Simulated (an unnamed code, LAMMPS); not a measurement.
# Amorphous poly(propylene oxide) (as short chains C35O12H72) at 300 K (238 atoms): cheaper and dearer calculations compared, part 3 of 3

Aim: see how far forces, energy, pressure and gap of amorphous poly(propylene oxide) (as short chains C35O12H72) at 300 K (238 atoms) move when the settings change, and what each change costs. A setting counts as converged where the r.m.s. difference of forces stays under 1 % of the r.m.s. force.

unnamed code; Kohn-Sham DFT, PBE+D4, PAW (set soft_2), plane waves.

The cell: 70 C, 24 O and 144 H. The network of contacts between molecules at the start is that of the classical potential that made the cell. The density was typed from a rule of thumb and may lie off the real one at this temperature. Only the Γ point is sampled in the main run, in a cell whose shortest periodic width is 13 Å.

So far. Step 8 (A changed input): The fault in the input: an enormous U (hamiltonian.hubbard.sites = [{"species": "C", "l": "p", "u_eff": 20.0}]). The fix is to take out hamiltonian.hubbard.sites. Step 9 (Changed: basis.ecutwfc = "500 eV"): Forces differ from the reference by 4.9 meV/Å r.m.s., 0.57 % of their size, within a tolerance of 1 %; the energy by -2.8 meV/atom.

**10. Cost against change**

Differences are against the plane-wave reference (Kohn-Sham DFT, PBE+D4, PAW (set soft_2), plane waves), whose r.m.s. force component is 0.868 eV/Å. Energies are set beside the reference only for runs with its functional, potentials and electron count. The program adds a Pulay correction for the finite basis to its stress, so pressure follows the cutoff otherwise than in a code without one. Times are for 4 threads of Arm Neoverse V2, shared host. The reference's time includes ELF and grids, which some other runs skip.

| run | Δ force, r.m.s. (meV/Å) | share of r.m.s. force (%) | Δ energy (meV/atom) | Δ pressure (GPa) | Δ gap (eV) | cycles | time | host memory (GiB) |
| --- | --- | --- | --- | --- | --- | --- | --- | --- |
| reference | - | - | - | - | - | 10 | 52 s | 3.2 |
| cutoff 500 eV | 4.94 | 0.569 | -2.77 | -0.0164 | 6.0e-4 | 10 | 61 s | 4.0 |
| rPW86 exchange with PBE correlation+rVV10 | 98.9 | 11.4 | - | 0.538 | -0.288 | 11 | 67 s | 3.8 |
| charge -1 (smearing 0.025 eV, spin polarised) | 22.4 | 2.59 | - | - | - | 16 | 77 s | 5.1 |
| k-mesh 2×2×2 | 0.628 | 0.0723 | -0.108 | -3.0e-4 | -0.0064 | 10 | 12 min | 7.0 |
| basis.ecutwfc = "500 eV" | 4.94 | 0.569 | -2.77 | -0.0164 | 6.0e-4 | 10 | 60 s | 4.0 |

**11. What the reference run shows**

The comparisons rest on this run, so its electronic structure is set out here.

Length of the force by element:

| element | coordination | atoms | mean length of the force (eV/Å) | spread | least | most |
| --- | --- | --- | --- | --- | --- | --- |
| C | all | 70 | 1.81 | 0.866 | 0.174 | 4.62 |
| H | all | 144 | 0.993 | 0.592 | 0.170 | 2.79 |
| O | all | 24 | 1.44 | 0.778 | 0.569 | 3.86 |

Löwdin charges by element (they lack the spilled electrons, 0.030 e an atom on average):

| element | coordination | atoms | mean charge (e) | spread | least | most |
| --- | --- | --- | --- | --- | --- | --- |
| C | all | 70 | -0.144 | 0.238 | -0.508 | 0.130 |
| H | all | 144 | 0.178 | 0.0167 | 0.143 | 0.219 |
| O | all | 24 | -0.352 | 0.011 | -0.371 | -0.336 |

Density of states as counts of states in windows of 1 eV (from the Fermi level), total and the larger projections:

| from (eV) | to (eV) | total | C p | H s | O p |
| --- | --- | --- | --- | --- | --- |
| -10 | -9 | 26.7 | 7.9 | 6.5 | 4.1 |
| -9 | -8 | 17.3 | 5.7 | 4.3 | 2.3 |
| -8 | -7 | 27.7 | 15.5 | 4.7 | 5.9 |
| -7 | -6 | 49.4 | 27.9 | 8.7 | 10.4 |
| -6 | -5 | 50.8 | 28.9 | 10.3 | 9.5 |
| -5 | -4 | 58.1 | 33.7 | 16.1 | 6.5 |
| -4 | -3 | 77.2 | 42.7 | 22.4 | 10.0 |
| -3 | -2 | 52.3 | 22.0 | 12.0 | 15.8 |
| -2 | -1 | 20.2 | 6.8 | 3.4 | 8.9 |
| -1 | 0 | 41.7 | 5.7 | 5.7 | 29.1 |
| 0 | 1 | 2.6 | 0.4 | 0.3 | 1.8 |
| 1 | 4 | 0.0 | 0.0 | 0.0 | 0.0 |
| 4 | 5 | 9.9 | 1.2 | 3.6 | 0.2 |

The curve was stored every 0.10 eV, coarse against its broadening of 0.08 eV, so these counts are rough.

With fixed occupations the program's Fermi level is the highest filled level; weight inside the gap is the broadening of levels at its edges.

Between -22 and -10 eV lie 144 more states.

The levels nearest the highest filled one (over half full), pooled over k-points and spins:

| level less the highest filled one (eV) | occupation |
| --- | --- |
| -0.263 | 2 |
| -0.126 | 2 |
| -0.119 | 2 |
| -0.0617 | 2 |
| -0.034 | 2 |
| 0 | 2 |
| 4.41 | 0 |
| 4.66 | 0 |
| 4.74 | 0 |
| 4.81 | 0 |
| 4.94 | 0 |
| 5.06 | 0 |

ELF in the ac plane at fractional y = 0.068, with atoms of O and C and H within 0.2 Å of it. It is the smooth field of the valence electrons, not physical close to the nuclei.

Ten even steps from '0' (0.00 × 1e-1) to '9' (9.99 × 1e-1), each cell a mean:
```
85100111110146676300000001121002465578
97200110001333221000000013676311244578
42000000015886200000000025899741122124
00000000004887300000000014788631355200
01000146630232000000000012455311699500
22101389995000000000000001332000576101
11012479993002323331000000000000010000
03565433310012468996000110000000000000
25886310014433489996002554100022100001
33565310278767458872027998410111100012
21123310268657311100038998412332000012
00001000014676310010014764115764221000
00000356435622752132000001125326898500
00003799857854642111000046767548999930
00002688745632210000000278757524788620
00000124799840000000000025666410011100
00110002899960000000001000245664100000
00343000244310000000047752258999720000
00111000000000013310169994127999830000
00000000111000026740038873001565200000
00000000000000002441002320000000000000
02320000000135531000000000000000000000
01320000000378886300000000000012232100
20100000000375588610000000000012455333
```
Columns run along a (13.2 Å), rows up along c (13.2 Å). Atoms in or near the plane, at fractional coordinates: O at (0.71, 0.39), C at (0.78, 0.46), H at (0.21, 0.75), H at (0.78, 0.24), H at (0.86, 0.43), H at (0.62, 0.56), O at (0.36, 0.01), C at (0.33, 0.46), O at (0.30, 0.56), H at (0.25, 0.32), H at (0.44, 0.63).

Electrostatic potential energy in the ac plane at fractional y = 0.068, with atoms of O and C and H within 0.2 Å of it. With pseudopotentials it is smooth inside the atoms' cores, unlike the true potential.

Ten even steps from '0' (-30 eV) to '9' (6 eV), each cell a mean:
```
79999999998862279999999999999999710066
69999999998877899999999999988999864575
99999999998668999999999999832789888999
99999999998779999999999999865789889999
99999999899999999999999999998999988999
99999883079999999999999999999999999999
99988875589999999999999999999999999999
98656888999999888789999999999999999999
87423789999877552179999999999999999999
98767899994114667689999658999999999999
99999999992002889999998227898889999999
99999999997302689999999888987325899999
99999988877000189999999999883000679999
99999953313311589999999998422214118999
99999975000688899999999996000788879999
99999998612799999999999998534789999999
99999999843899999999999999864589999999
99999999999999999999999889976128999999
99999999999999999999997369998448999999
99999999999999999999998789999999999999
99999999999999999999999999999999999999
99999999999999999999999999999999999999
99999999999973369999999999999999999999
99999999998820019999999999999999755689
```
Columns run along a (13.2 Å; values clipped at the 3rd and 97th percentile), rows up along c (13.2 Å). Atoms in or near the plane, at fractional coordinates: O at (0.71, 0.39), C at (0.78, 0.46), H at (0.21, 0.75), H at (0.78, 0.24), H at (0.86, 0.43), H at (0.62, 0.56), O at (0.36, 0.01), C at (0.33, 0.46), O at (0.30, 0.56), H at (0.25, 0.32), H at (0.44, 0.63).

Mean Löwdin charges: C -0.14, H +0.18, O -0.35 e (they miss 1.3 % of the electrons, so they add up to more than the cell's charge). The largest share in the top eV of filled states is O p (71 % of the projected weight), and in the lowest eV of empty states H s (53 % of the projected weight).

**12. Structure statistics**

These statistics describe the geometry on which the runs were made.

Density 1 g/cm³, 9.558 Å³ an atom.

g(r), total and by pair (bins of 0.2 Å):

| r (Å) | total | H-H | H-C | H-O | C-C | C-O | O-O |
| --- | --- | --- | --- | --- | --- | --- | --- |
| 1.00 | 2.44 | 0.00 | 6.85 | 0.00 | 0.00 | 0.00 | 0.00 |
| 1.20 | 1.44 | 0.00 | 4.03 | 0.00 | 0.00 | 0.00 | 0.00 |
| 1.40 | 0.89 | 0.00 | 0.00 | 0.00 | 1.70 | 12.62 | 0.00 |
| 1.60 | 0.63 | 0.48 | 0.00 | 0.00 | 5.30 | 0.00 | 0.00 |
| 1.80 | 0.83 | 2.27 | 0.00 | 0.00 | 0.00 | 0.00 | 0.00 |
| 2.00 | 0.71 | 0.20 | 0.55 | 3.65 | 0.00 | 0.00 | 0.00 |
| 2.20 | 1.40 | 0.97 | 2.45 | 1.20 | 0.07 | 0.31 | 0.00 |
| 2.40 | 1.26 | 1.27 | 0.35 | 1.23 | 2.31 | 5.37 | 0.00 |
| 2.60 | 1.17 | 1.33 | 0.97 | 2.04 | 0.52 | 0.73 | 0.00 |
| 2.80 | 0.95 | 0.88 | 1.04 | 1.69 | 0.09 | 0.55 | 0.79 |
| 3.00 | 0.77 | 0.94 | 0.68 | 0.56 | 0.63 | 0.43 | 3.58 |
| 3.20 | 0.68 | 0.81 | 0.74 | 0.58 | 0.29 | 0.36 | 0.62 |
| 3.40 | 0.85 | 0.71 | 1.05 | 1.24 | 0.35 | 0.56 | 0.00 |
| 3.60 | 0.85 | 1.07 | 0.80 | 0.59 | 0.76 | 0.37 | 1.44 |
| 3.80 | 0.91 | 0.95 | 1.02 | 0.78 | 0.96 | 0.26 | 0.67 |
| 4.00 | 0.97 | 0.94 | 1.15 | 1.01 | 0.76 | 0.43 | 0.00 |
| 4.20 | 0.96 | 1.10 | 0.85 | 0.74 | 1.17 | 0.95 | 0.72 |
| 4.40 | 1.12 | 1.15 | 1.15 | 0.96 | 1.27 | 0.89 | 1.29 |
| 4.60 | 1.04 | 1.09 | 1.00 | 1.02 | 1.04 | 0.96 | 1.17 |
| 4.80 | 1.01 | 0.94 | 1.06 | 1.04 | 1.16 | 0.93 | 0.67 |
| 5.00 | 1.10 | 1.08 | 1.12 | 0.99 | 1.29 | 1.23 | 0.26 |
| 5.20 | 1.00 | 0.91 | 1.01 | 1.06 | 1.00 | 1.29 | 0.92 |
| 5.40 | 0.99 | 0.93 | 1.00 | 0.96 | 1.31 | 0.95 | 0.54 |
| 5.60 | 1.02 | 1.00 | 0.96 | 1.19 | 0.90 | 1.27 | 1.61 |
| 5.80 | 1.04 | 1.06 | 1.08 | 0.89 | 1.08 | 1.01 | 0.75 |
| 6.00 | 1.02 | 1.01 | 0.99 | 1.07 | 1.02 | 1.18 | 0.87 |
| 6.20 | 1.00 | 1.06 | 0.92 | 1.02 | 1.12 | 0.95 | 0.74 |
| 6.40 | 1.04 | 0.97 | 1.10 | 1.10 | 0.94 | 0.95 | 1.54 |

Bonds by pair of elements; cutoffs follow the first minimum of g(r), held within bounds set by covalent radii, and pairs that aren't listed don't count as bonded:

| pair A-B | cutoff (Å) | bonds | mean length (Å) | spread (Å) | shortest (Å) | B about A | A about B |
| --- | --- | --- | --- | --- | --- | --- | --- |
| H-C | 1.34 | 144 | 1.09 | 0.028 | 1.03 | 1 | 2.06 |
| C-C | 1.85 | 44 | 1.53 | 0.03 | 1.47 | 1.26 | 1.26 |
| C-O | 1.73 | 48 | 1.43 | 0.032 | 1.35 | 0.686 | 2 |

How many atoms have how many bonded neighbours:

| element | mean | 1 | 2 | 4 |
| --- | --- | --- | --- | --- |
| C | 4 | 0 | 0 | 70 |
| H | 1 | 144 | 0 | 0 |
| O | 2 | 0 | 24 | 0 |

Counting bonds as in the table, all C atoms have 4, all H atoms have 1 and all O atoms have 2 bonded neighbours.

Local excerpt of 13 atoms (numbers count through the whole input) about C16, which bears the longest force; x, y, z are measured from there.

| atom | x | y | z | distance (Å) | bonds | Löwdin charge (e) | Fx | Fy | Fz (eV/Å) |
| --- | --- | --- | --- | --- | --- | --- | --- | --- | --- |
| C16 | 0.00 | 0.00 | 0.00 | 0.00 | 4 | 0.12 | -1.33 | 2.72 | -3.49 |
| H71 | 0.38 | 0.49 | -0.97 | 1.16 | 1 | 0.15 | 0.12 | -0.78 | 1.23 |
| O18 | 0.20 | -1.39 | -0.02 | 1.40 | 2 | -0.34 | 0.87 | -0.63 | -0.29 |
| C15 | 0.66 | 0.60 | 1.18 | 1.48 | 4 | -0.08 | 1.54 | 1.23 | -0.48 |
| C17 | -1.52 | 0.39 | -0.12 | 1.57 | 4 | -0.47 | 1.55 | 0.50 | -0.73 |
| H69 | 0.59 | -0.17 | 1.90 | 2.00 | 1 | 0.19 | -0.21 | -0.34 | 1.72 |
| H73 | -1.98 | -0.20 | 0.59 | 2.07 | 1 | 0.19 | -1.70 | -1.15 | 1.86 |
| H70 | 1.74 | 0.71 | 0.93 | 2.10 | 1 | 0.15 | -0.22 | -0.18 | 0.27 |
| H72 | -1.88 | 0.05 | -1.10 | 2.18 | 1 | 0.18 | -0.04 | 0.27 | -0.07 |
| H74 | -1.72 | 1.49 | 0.08 | 2.28 | 1 | 0.19 | 0.40 | -1.17 | -0.32 |
| C19 | 1.59 | -1.78 | -0.28 | 2.40 | 4 | -0.06 | 0.15 | 1.29 | -0.07 |
| O14 | 0.17 | 1.88 | 1.57 | 2.46 | 2 | -0.37 | 0.64 | 0.81 | 0.00 |
| H76 | 2.35 | -1.36 | 0.46 | 2.75 | 1 | 0.14 | -0.93 | -0.11 | -0.51 |

The column of bonds counts only the pairs H-C within 1.34 Å, C-C within 1.85 Å, C-O within 1.73 Å; other neighbours, such as metal atoms beside each other in a compound, aren't counted, and periodic images can show an atom twice.

**13. Results**

- free energy per atom: -140.6606 eV/atom
- pressure: 1.907 GPa
- r.m.s. force component: 0.8679 eV/Å
- gap (highest filled to lowest empty level): 4.406 eV
- wall time of the 7 DFT runs: 18 min

What this shows: Tightening the reference moves its forces by 0.57 % with a cutoff of 500 eV and 0.072 % with the k-mesh 2×2×2, within the tolerance. The change to rPW86 exchange with PBE correlation+rVV10 moves the forces by 99 meV/Å r.m.s. (11 %).

Between filled and empty levels lie 4.41 eV (at Γ alone); a semilocal functional tends to put such gaps too low. In a disordered cell it changes from sample to sample, and tail or defect levels can set it. Counting bonds as in the table, all C atoms have 4, all H atoms have 1 and all O atoms have 2 bonded neighbours.

**Limits.** In the spin-polarised runs the search for a state of lower energy was switched off. The force components of 0.87 eV/Å r.m.s. reflect the temperature of the frame as well as the gap between the generating potential and DFT, above all in bond lengths inside molecules. The pressure of 1.9 GPa is that of one thermal frame, in which the classical model's bond lengths enter as well as the volume, without the kinetic term and with the strain of bonds inside molecules. Charged cells carry a uniform neutralising background, with no correction for images.

[Logs are printed without paths, hosts, clocks, repeated set-up lines and the standing remarks that a program may print on its own settings, such as how far it seeks lower states.]

[Hosts, paths, dates, database ids (printed as entryN), source tags and the programs' standing remarks are cut or masked in the printed files.]
